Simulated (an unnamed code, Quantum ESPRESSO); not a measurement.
# STM maps of Y2NS2 MXene, 1 layer, part 3 of 6

Aim: filled- and empty-state images of Y2NS2 MXene, 1 layer in the Tersoff-Hamann picture.

Quantum ESPRESSO 7.5; plane-wave DFT, PBEsol, GBRV ultrasoft pseudopotentials; geometry and cross-check by the unnamed code with PAW datasets.

So far. Step 2 (Relaxation with the unnamed code): The relaxation lowers the energy by 46 meV an atom. Step 4 (Potential by pp.x): The vacuum is flat to 0.1 meV/Å, so its level is well defined. Inside the slab the curve depends on the local part of the pseudopotentials; only the vacuum level has a meaning of its own.

### Step 5. Denser mesh at fixed density

An energy window needs more k-points and empty bands than the ground state, and tightly converged tails in the vacuum.

nscf.in reads:

```
&control
  prefix = 'nscf'
  outdir = './out'
  pseudo_dir = './pseudo'
  calculation = 'nscf'
/
&system
  ibrav = 0
  nat = 5
  ntyp = 3
  ecutwfc = 40
  ecutrho = 200
  occupations = 'smearing'
  smearing = 'gaussian'
  degauss = 0.01
  nbnd = 28
  nspin = 2
  starting_magnetization(2) = 0.17
/
&electrons
  conv_thr = 1e-09
  mixing_beta = 0.4
  electron_maxstep = 120
  mixing_mode = 'local-TF'
  diago_full_acc = .true.
/
ATOMIC_SPECIES
  S   32.0600  s_pbesol_v1.4.uspp.F.UPF
  Y   88.9058  y_pbesol_v1.4.uspp.F.UPF
  N   14.0070  n_pbesol_v1.2.uspp.F.UPF
CELL_PARAMETERS angstrom
  3.40626000000301 0.00000000000000 0.00000000000000
  -1.70313000000151 2.94990769189739 0.00000000000000
  0.00000000000000 0.00000000000000 22.56105542700000
ATOMIC_POSITIONS crystal
  S   0.333333333333 0.666666666667 0.356431385709
  Y   0.666666666667 0.333333333333 0.436550006921
  N   -0.000000000000 -0.000000000000 0.500000000000
  Y   0.333333333333 0.666666666667 0.563449993079
  S   0.666666666667 0.333333333333 0.643568614291
K_POINTS automatic
  24 24 1 0 0 0
```

Launch:

```console
cp -r out/scf.save out/nscf.save
cp out/scf.xml out/nscf.xml
OMP_NUM_THREADS=1 mpirun -n 4 pw.x -nk 1 -in nscf.in > nscf.out
```

The program printed:

```text
[banner, memory and clock lines left out]
Program PWSCF v.7.5 starts
[citation notice left out]

[...]
Message from routine setup:
[...]
bravais-lattice index     =            0
     lattice parameter (alat)  =       6.4369  a.u.
     unit-cell volume          =    1529.8267 (a.u.)^3
     number of atoms/cell      =            5
     number of atomic types    =            3
     number of electrons       =        39.00
     number of Kohn-Sham states=           28
     kinetic-energy cutoff     =      40.0000  Ry
     charge density cutoff     =     200.0000  Ry
     Exchange-correlation= SLA  PW   PSX  PSC
                           (   1   4  10   8   0   0   0)

[...]
PseudoPot. # 1 for S  read from file:
     ./pseudo/s_pbesol_v1.4.uspp.F.UPF
     Pseudo is Ultrasoft + core correction, Zval =  6.0
     Generated by new atomic code, or converted to UPF format
     Using radial grid of  907 points,  6 beta functions with:
                l(1) =   0
                l(2) =   0
                l(3) =   1
                l(4) =   1
                l(5) =   2
                l(6) =   2
     Q(r) pseudized with  8 coefficients,  rinner =    1.300   1.300   1.300
                                                       1.300   1.300

     PseudoPot. # 2 for Y  read from file:
     ./pseudo/y_pbesol_v1.4.uspp.F.UPF
     Pseudo is Ultrasoft + core correction, Zval = 11.0
     Generated by new atomic code, or converted to UPF format
     Using radial grid of  885 points,  6 beta functions with:
                l(1) =   0
                l(2) =   0
                l(3) =   1
                l(4) =   1
                l(5) =   2
                l(6) =   2
     Q(r) pseudized with  8 coefficients,  rinner =    1.200   1.200   1.200
                                                       1.200   1.200

     PseudoPot. # 3 for N  read from file:
     ./pseudo/n_pbesol_v1.2.uspp.F.UPF
     Pseudo is Ultrasoft + core correction, Zval =  5.0
     Generated by new atomic code, or converted to UPF format
     Using radial grid of  729 points,  4 beta functions with:
                l(1) =   0
                l(2) =   0
                l(3) =   1
                l(4) =   1
     Q(r) pseudized with  8 coefficients,  rinner =    0.900   0.900   0.900

     atomic species   valence    mass     pseudopotential
     S                 6.00    32.06000     S ( 1.00)
     Y                11.00    88.90580     Y ( 1.00)
     N                 5.00    14.00700     N ( 1.00)

     Starting magnetic structure
     atomic species   magnetization
     S               0.000
     Y               0.170
     N               0.000

     12 Sym. Ops., with inversion, found

[...]
number of k points=    61  Gaussian smearing, width (Ry)=  0.0100
[...]
Dense  grid:    73217 G-vectors     FFT dimensions: (  30,  30, 192)

     Smooth grid:    52197 G-vectors     FFT dimensions: (  25,  25, 180)

     Generating pointlists ...
     new r_m :   0.3235 (alat units)  2.0822 (a.u.) for type    1
     new r_m :   0.2946 (alat units)  1.8961 (a.u.) for type    2
     new r_m :   0.2946 (alat units)  1.8961 (a.u.) for type    3

     The potential is recalculated from file :
     ./out/nscf.save/charge-density

     negative rho (up, down):  1.703E-04 1.703E-04
     Starting wfcs are   38 randomized atomic wfcs

     Band Structure Calculation
     Davidson diagonalization with overlap
     c_bands:  1 eigenvalues not converged
     c_bands:  1 eigenvalues not converged
     c_bands:  1 eigenvalues not converged
     c_bands:  1 eigenvalues not converged
     c_bands:  1 eigenvalues not converged
     c_bands:  1 eigenvalues not converged
     c_bands:  1 eigenvalues not converged
     c_bands:  1 eigenvalues not converged
     c_bands:  1 eigenvalues not converged
     c_bands:  1 eigenvalues not converged
     c_bands:  1 eigenvalues not converged
     c_bands:  1 eigenvalues not converged

     ethr =  2.56E-12,  avg # of iterations = 82.7

     End of band structure calculation

     Number of k-points >= 100: set verbosity='high' to print the bands.

     the Fermi energy is    -0.3682 ev
     (compare with:    -0.3557 eV, computed in scf)

[...]
```

Read from the output:

- Fermi energy: -0.3682 eV

### Step 6. Image for the window -1 to 0 eV

plot_num = 10 sums |ψ|² between emin and emax. In the Tersoff-Hamann picture the current is taken as proportional to this sum, best at low bias; filled states show at negative sample bias.

ildos0.in reads:

```
&inputpp
  prefix = 'nscf'
  outdir = './out'
  filplot = 'ildos0.dat'
  plot_num = 10
  emin = -1.3682
  emax = -0.3682
/
```

Launch:

```console
OMP_NUM_THREADS=1 mpirun -n 4 pp.x -in ildos0.in > ildos0.out
```

The program printed:

```text
[banner, memory and clock lines left out]
Program POST-PROC v.7.5 starts

          URL

     ./out/nscf.save/

     IMPORTANT: XC functional enforced from input :
     Exchange-correlation= PBESOL
                           (   1   4  10   8   0   0   0)
     Any further DFT definition will be discarded
     Please, verify this is what you really want

     negative rho (up, down):  1.703E-04 1.703E-04

     Calling punch_plot, plot_num =  10
     Writing data to file  ildos0.dat
     Message from routine chdens:
     namelist plot not found or invalid, exiting
```

This step gave:

* corrugation, -1 to 0 eV, current set at 2.5 Å: 0.8356 Å
* corrugation, -1 to 0 eV, current set at 3.5 Å: 0.5553 Å
* decay constant κ of the states from -1 to 0 eV (the density falls as exp(−2κz)): 1.583 Å⁻¹

Window -1 to 0 eV. The planar mean of the window's density by height over the top atom:

```tsv
height over the top atom (Å)	planar mean of the window's density (e/Å³)
1.50	0.00373
1.70	0.00190
1.90	9.7e-4
2.10	4.9e-4
2.30	2.5e-4
2.50	1.3e-4
2.70	6.9e-5
2.90	3.6e-5
3.10	1.9e-5
3.30	1.0e-5
3.50	5.4e-6
3.70	2.9e-6
3.90	1.6e-6
4.10	8.4e-7
4.30	4.5e-7
4.50	2.4e-7
4.70	1.3e-7
4.90	8.2e-8
```

Density over a1 and a2. Window -1 to 0 eV about the Fermi level; constant height, 2.5 Å over the top atom.

Ten even steps from '_' (0.33 × 1e-4 e/Å³) to '@' (3.36 × 1e-4 e/Å³), each cell a mean:
```
__________......::::::::::--------::::::::........__________
________..............::::::::::::::............____________
______............................................__________
............__________________________......................
............__________________________............::::::::..
::::......__________________________......::::::::::::::::::
::::::....______________________......::::------------------
--::::....____________________....::::----================--
----::....________________....::::----====++++++**++++++====
==--::....______________....::::--==++++******####****++++==
==--::....____________....::----==++****##############**++==
==--::....________....::::--==++****##%%%%%%%%%%%%%%##**++==
----::....______....::::--==++**####%%@@@@@@@@@@%%%%##**++==
--::::............::::--==++**####%%@@@@@@@@@@@@%%####**++==
::::..............::--====++**##%%@@@@@@@@@@@@%%%%##**++==--
::..............::::--==++**##%%%%@@@@@@@@@@@@%%##**++====--
................::--====++**##%%%%@@@@@@@@%%%%##**++====--::
....______....::::--==++++**####%%%%%%%%%%####**++==----::..
..________....::::--====++****############**++++==----::....
________......::::--====++++************++++==----::::....__
________......::::----======++++++++++====----::::......____
________......::::::------==========------::::::......______
```
Columns: a1 from 0 to 0.967; rows upwards: a2 from 0 to 0.967.

Tip height over the top atom over a1 and a2. Window -1 to 0 eV about the Fermi level; constant current, set by the mean density at 2.5 Å.

Values in Å, 12 rows by 16 columns, each cell a mean:
```
2.11 2.17 2.24 2.31 2.37 2.42 2.45 2.46 2.46 2.44 2.40 2.35 2.29 2.22 2.15 2.10
2.24 2.24 2.25 2.26 2.28 2.29 2.30 2.31 2.30 2.29 2.28 2.26 2.25 2.25 2.24 2.24
2.36 2.32 2.27 2.21 2.15 2.12 2.10 2.12 2.17 2.23 2.28 2.33 2.37 2.39 2.40 2.39
2.45 2.38 2.29 2.17 2.05 1.97 2.00 2.10 2.23 2.33 2.41 2.47 2.51 2.52 2.52 2.50
2.51 2.42 2.30 2.16 2.03 2.01 2.12 2.27 2.40 2.49 2.56 2.60 2.62 2.63 2.61 2.57
2.53 2.43 2.30 2.17 2.11 2.18 2.31 2.43 2.54 2.61 2.66 2.69 2.70 2.69 2.66 2.61
2.52 2.41 2.29 2.21 2.24 2.34 2.46 2.56 2.64 2.69 2.73 2.74 2.74 2.72 2.67 2.61
2.48 2.37 2.27 2.26 2.34 2.45 2.55 2.63 2.70 2.74 2.76 2.76 2.75 2.71 2.66 2.58
2.40 2.30 2.26 2.31 2.42 2.52 2.61 2.68 2.72 2.75 2.76 2.75 2.72 2.67 2.60 2.51
2.30 2.22 2.25 2.34 2.45 2.55 2.62 2.68 2.71 2.73 2.72 2.70 2.66 2.60 2.52 2.42
2.16 2.15 2.24 2.36 2.46 2.54 2.61 2.65 2.67 2.67 2.65 2.62 2.56 2.48 2.39 2.27
2.07 2.12 2.24 2.35 2.44 2.50 2.55 2.58 2.59 2.58 2.55 2.50 2.43 2.34 2.24 2.12
```
Columns: a1 from 0 to 0.967; rows upwards: a2 from 0 to 0.967.

Density over a1 and a2. Window -1 to 0 eV about the Fermi level; constant height, 3.5 Å over the top atom.

Ten even steps from '_' (0.21 × 1e-5 e/Å³) to '@' (1.04 × 1e-5 e/Å³), each cell a mean:
```
::....::..::::----::--------------::----::----::..::::....::
..::::..::..::::::--::--::----::--::----..::::::....::......
::::..::::::....::..::::::--::..::..::::..::..::..::--::..::
::::::..::::..::..........::........::__::::::::::::--::::::
::----........__....__..__......__..::....::--::------------
::--::::::......::____..____::......::::::----------==------
==::--::......________..____....::..--------====--========--
==------......__....__..__......--::--======++====++==++====
==----::::::______________::::::----==++++++++**%%**++**++==
==----::--::..__..__....::------====++**##**##**####**##++++
------::................::------++++++####%%%%%%%%####**++++
==------......__....::----====++######%%@@%%%%%%@@######**++
==----::..::::::::::--::--==++++##%%##@@@@%%@@@@%%%%%%**++++
==------::....::--::--====++##**##@@%%@@@@@@@@@@%%######++==
----::....--..::::----==++**##%%%%@@@@@@@@@@@@@@%%##****++==
------..::..::----====++++**##@@%%%%@@@@@@%%%%%%%%##++**==--
::::::::::::::::--==++++####**@@%%@@%%@@@@%%%%**##**==++==--
::::......::::------==++##**##%%%%%%##%%%%%%######++==------
::::::::::::::--========++++######@@######**++++======----::
........::--::------++++++**##**####**##**++++++------::::::
..::::....--::----======++++++++**++++++========--::--::....
..::::..--::::::--==--======================--::::::--....::
```
Columns: a1 from 0 to 0.967; rows upwards: a2 from 0 to 0.967.

Tip height over the top atom over a1 and a2. Window -1 to 0 eV about the Fermi level; constant current, set by the mean density at 3.5 Å.

Values in Å, 12 rows by 16 columns, each cell a mean:
```
3.35 3.37 3.38 3.42 3.44 3.44 3.45 3.47 3.48 3.44 3.43 3.44 3.41 3.38 3.35 3.34
3.40 3.39 3.39 3.39 3.38 3.36 3.36 3.37 3.38 3.38 3.40 3.38 3.40 3.40 3.40 3.41
3.43 3.43 3.38 3.35 3.32 3.28 3.29 3.31 3.32 3.36 3.38 3.43 3.44 3.45 3.46 3.44
3.50 3.42 3.38 3.30 3.28 3.26 3.26 3.30 3.33 3.40 3.46 3.50 3.53 3.53 3.53 3.51
3.50 3.45 3.38 3.32 3.26 3.26 3.30 3.36 3.45 3.48 3.55 3.57 3.57 3.59 3.57 3.55
3.50 3.44 3.37 3.30 3.28 3.30 3.36 3.46 3.51 3.58 3.61 3.63 3.66 3.64 3.61 3.57
3.50 3.45 3.38 3.35 3.37 3.40 3.47 3.54 3.60 3.62 3.66 3.67 3.66 3.64 3.62 3.57
3.51 3.42 3.40 3.38 3.41 3.49 3.55 3.57 3.65 3.66 3.67 3.67 3.66 3.66 3.60 3.56
3.45 3.43 3.38 3.42 3.46 3.53 3.56 3.65 3.64 3.69 3.67 3.68 3.66 3.62 3.57 3.51
3.41 3.40 3.39 3.43 3.48 3.55 3.59 3.64 3.64 3.65 3.67 3.64 3.62 3.59 3.51 3.46
3.38 3.35 3.41 3.43 3.50 3.54 3.56 3.58 3.62 3.62 3.60 3.58 3.55 3.49 3.45 3.41
3.33 3.35 3.42 3.43 3.47 3.53 3.54 3.54 3.55 3.55 3.55 3.51 3.47 3.44 3.40 3.35
```
Columns: a1 from 0 to 0.967; rows upwards: a2 from 0 to 0.967.

Density of the states in the window in the ca plane at fractional y = 0.333, with atoms of Y and S within 0.2 Å of it.

Values in Å⁻³, 5 rows by 16 columns, each cell a mean:
```
0.00 0.00 0.00 0.00 0.00 0.03 0.03 0.02 0.01 0.00 0.01 0.12 0.18 0.03 0.00 0.00
0.00 0.00 0.00 0.00 0.00 0.01 0.01 0.03 0.02 0.00 0.01 0.09 0.18 0.04 0.00 0.00
0.00 0.00 0.00 0.00 0.00 0.03 0.03 0.02 0.01 0.00 0.01 0.12 0.18 0.03 0.00 0.00
0.00 0.00 0.00 0.00 0.01 0.09 0.07 0.01 0.01 0.01 0.01 0.04 0.04 0.01 0.00 0.00
0.00 0.00 0.00 0.00 0.01 0.09 0.07 0.01 0.01 0.01 0.01 0.04 0.04 0.01 0.00 0.00
```
Columns run along c (16.0 Å, from fractional 0.11 to 0.82 of the cell), rows up along a (3.4 Å). Atoms in or near the plane, at fractional coordinates: Y at (0.44, 0.67), S at (0.64, 0.67).

Shared out to the nearest atoms, the density of the states in the window has 79 % on S; its largest share on one atom is 39 % (S1), and it takes 3 of the 5 atoms to pass 80 %.

### Step 7. States from 0 to 1 eV

ildos1.in reads:

```
&inputpp
  prefix = 'nscf'
  outdir = './out'
  filplot = 'ildos1.dat'
  plot_num = 10
  emin = -0.3682
  emax = 0.6318
/
```

Launch:

```console
OMP_NUM_THREADS=1 mpirun -n 4 pp.x -in ildos1.in > ildos1.out
```

Read from the output:

| Item | Value |
| --- | --- |
| corrugation, 0 to 1 eV, current set at 2.5 Å | 0.9611 Å |
| decay constant κ of the states from 0 to 1 eV (the density falls as exp(−2κz)) | 1.521 Å⁻¹ |

Window 0 to 1 eV. The planar mean of the window's density by height over the top atom:

```tsv
height over the top atom (Å)	planar mean of the window's density (e/Å³)
1.50	5.7e-4
1.70	2.8e-4
1.90	1.4e-4
2.10	7.0e-5
2.30	3.6e-5
2.50	1.9e-5
2.70	1.0e-5
2.90	5.4e-6
3.10	3.0e-6
3.30	1.6e-6
3.50	8.9e-7
3.70	4.7e-7
3.90	2.4e-7
4.10	1.4e-7
4.30	1.0e-7
4.50	7.4e-8
4.70	4.4e-8
4.90	7.8e-9
```

Density over a1 and a2. Window 0 to 1 eV about the Fermi level; constant height, 2.5 Å over the top atom.

Values in units of 1e-5 e/Å³, 12 rows by 16 columns, each cell a mean:
```
1.1 1.1 1.2 1.3 1.4 1.6 1.7 1.7 1.7 1.6 1.5 1.4 1.3 1.2 1.1 1.1
1.3 1.2 1.1 1.1 1.0 1.0 1.0 1.0 1.0 1.0 1.1 1.1 1.2 1.2 1.3 1.3
1.5 1.3 1.1 0.8 0.7 0.6 0.5 0.6 0.7 0.9 1.1 1.3 1.5 1.7 1.7 1.7
1.8 1.4 1.0 0.7 0.5 0.4 0.4 0.5 0.8 1.2 1.6 1.9 2.2 2.3 2.3 2.1
2.0 1.5 1.0 0.6 0.4 0.4 0.6 0.9 1.4 1.9 2.4 2.7 2.9 2.9 2.8 2.5
2.1 1.5 1.0 0.7 0.6 0.7 1.0 1.5 2.1 2.7 3.1 3.4 3.5 3.4 3.1 2.7
2.0 1.5 1.0 0.8 0.9 1.2 1.7 2.3 2.9 3.4 3.6 3.8 3.7 3.5 3.2 2.7
1.9 1.4 1.1 1.0 1.3 1.7 2.3 2.9 3.4 3.7 3.9 3.9 3.8 3.5 3.1 2.6
1.6 1.3 1.2 1.3 1.7 2.2 2.8 3.3 3.6 3.8 3.9 3.8 3.6 3.2 2.7 2.1
1.4 1.1 1.2 1.5 1.9 2.4 2.9 3.3 3.5 3.6 3.6 3.5 3.2 2.7 2.3 1.8
1.2 1.1 1.3 1.6 2.0 2.4 2.7 3.0 3.1 3.2 3.1 2.8 2.5 2.1 1.7 1.4
1.1 1.1 1.3 1.5 1.8 2.0 2.3 2.4 2.5 2.4 2.3 2.1 1.8 1.5 1.3 1.1
```
Columns: a1 from 0 to 0.967; rows upwards: a2 from 0 to 0.967.

Tip height over the top atom over a1 and a2. Window 0 to 1 eV about the Fermi level; constant current, set by the mean density at 2.5 Å.

Values in Å, 12 rows by 16 columns, each cell a mean:
```
2.29 2.30 2.33 2.37 2.40 2.43 2.45 2.46 2.46 2.44 2.42 2.39 2.36 2.33 2.30 2.29
2.35 2.32 2.31 2.29 2.28 2.28 2.29 2.29 2.29 2.29 2.29 2.31 2.33 2.35 2.37 2.37
2.42 2.36 2.28 2.19 2.11 2.05 2.04 2.07 2.13 2.21 2.30 2.37 2.43 2.46 2.47 2.46
2.48 2.39 2.28 2.14 1.95 1.82 1.87 2.03 2.20 2.33 2.43 2.50 2.54 2.56 2.56 2.52
2.52 2.42 2.29 2.12 1.93 1.89 2.06 2.25 2.40 2.50 2.56 2.61 2.63 2.63 2.61 2.58
2.53 2.43 2.29 2.13 2.04 2.13 2.29 2.43 2.53 2.60 2.64 2.67 2.68 2.67 2.64 2.60
2.52 2.41 2.29 2.19 2.22 2.34 2.46 2.56 2.63 2.67 2.70 2.71 2.70 2.69 2.66 2.60
2.50 2.39 2.29 2.28 2.35 2.46 2.56 2.62 2.68 2.70 2.72 2.72 2.71 2.68 2.64 2.58
2.45 2.35 2.31 2.36 2.45 2.54 2.61 2.66 2.69 2.72 2.72 2.71 2.69 2.66 2.61 2.53
2.39 2.32 2.34 2.42 2.50 2.58 2.63 2.66 2.69 2.69 2.69 2.68 2.65 2.61 2.55 2.47
2.31 2.30 2.37 2.44 2.51 2.57 2.61 2.63 2.65 2.65 2.64 2.62 2.58 2.53 2.46 2.39
2.27 2.30 2.36 2.43 2.48 2.52 2.56 2.57 2.58 2.57 2.55 2.52 2.48 2.42 2.36 2.30
```
Columns: a1 from 0 to 0.967; rows upwards: a2 from 0 to 0.967.

(Part 3 of 6 ends here.)

[Logs are printed without paths, hosts, clocks, repeated set-up lines and the standing remarks that a program may print on its own settings, such as how far it seeks lower states.]

[Hosts, paths, dates, database ids (printed as entryN), source tags and the programs' standing remarks are cut or masked in the printed files.]

[Maps of the electrostatic potential energy from the unnamed code leave out the sawtooth potential of an applied field or a dipole correction, so their vacuum need not be flat; planar profiles and work functions include it.]
